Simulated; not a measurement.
# Rh/LiH/Pt: predicting the conductance of a thicker barrier

How it was computed: unnamed code, plane waves with PAW datasets, PBE. Interfaces are relaxed in a short slab (with D3(BJ) where the barrier is layered), set between ideal electrode layers that go on as semi-infinite leads, and the zero-bias conductance G at 300 K comes from T(E) on a typed mesh. The error is the largest of the program's estimates from energy step, mesh, the leads' potential steps and neutrality; its separate bound for narrow resonances between the energies solved isn't counted and can be far larger. The lower electrode is Rh (fcc 001), the upper Pt (fcc 001) and the barrier LiH (rock salt 001), on a net of side 2.772 Å; d is the distance between the electrodes' last planes.

What is known so far:

```
planes in the barrier  d (Å)  G (S/m²)  error (%)  lead step (meV)
                    2   7.91   1.80e14          7               13
                    3   9.91   1.10e14          8               13
                    4  11.91   6.37e13          8               14
                    5  13.91   3.66e13          9               14
```

**Question.** A further run has 6 planes, d = 15.91 Å. Fit G ∝ exp(−βd) to the rows shown and predict its conductance.

Working: Take y = ln G: 32.82, 32.33, 31.79 and 31.23. The means are d = 10.91 Å and y = 32.04; Σ(Δd Δy) = −5.32 and Σ(Δd)² = 20.00, so the slope is −0.266 Å⁻¹ (β = 0.266 Å⁻¹). At d = 15.91 Å, y = 32.04 − 0.266 × 5.00 = 30.71, or G = 2.18e13 S/m².

**The withheld run.** The run gave 2.09e13 S/m², with an error estimate of 11 % and a lead step of 14 meV. The prediction is 1.04 times that, a miss under 10 %.

Caveats: The interfaces are ideal, one cell wide, strained to a common net and relaxed from one registry with their symmetry kept. PBE's gaps are too small, so true decay constants are likely larger where the Fermi level lies deep in a gap. No spin-orbit coupling, phonons, disorder or image charges enter. The rows shown are chosen by tests on error estimates (under 100 to 120 %), lead steps (under 150 meV, though the program warns over 25), intact interfaces and, for fits, a steady trend in the rows shown; the data set holds 414 series of this kind, and not all pass.

Wall times in the study that this comes from, which may hold more runs than are used here (PBE, cutoff 420 eV), all on 4 threads of Arm Neoverse V1, shared host:

| run | formula | atoms | k-mesh | wall time |
| --- | --- | --- | --- | --- |
| cell relaxation | Rh | 2 | 12×12×8 | 3.9 s |
| cell relaxation | Pt | 2 | 12×12×8 | 4.9 s |
| relaxation of atoms | LiHPtRh | 16 | 8×8×1 | 37 s |
| SCF and transmission | Li2H2Pt8Rh11 | 23 | 10×10×1 | 3.4 min |
| SCF and transmission | Li3H3Pt8Rh11 | 25 | 10×10×1 | 4.6 min |
| SCF and transmission | Li4H4Pt8Rh11 | 27 | 10×10×1 | 4 min |
| SCF and transmission | Li5H5Pt8Rh11 | 29 | 10×10×1 | 5.9 min |
| SCF and transmission | Li6H6Pt8Rh11 | 31 | 10×10×1 | 4.8 min |

[Logs are printed without paths, hosts, clocks, repeated set-up lines and the standing remarks that a program may print on its own settings, such as how far it seeks lower states.]
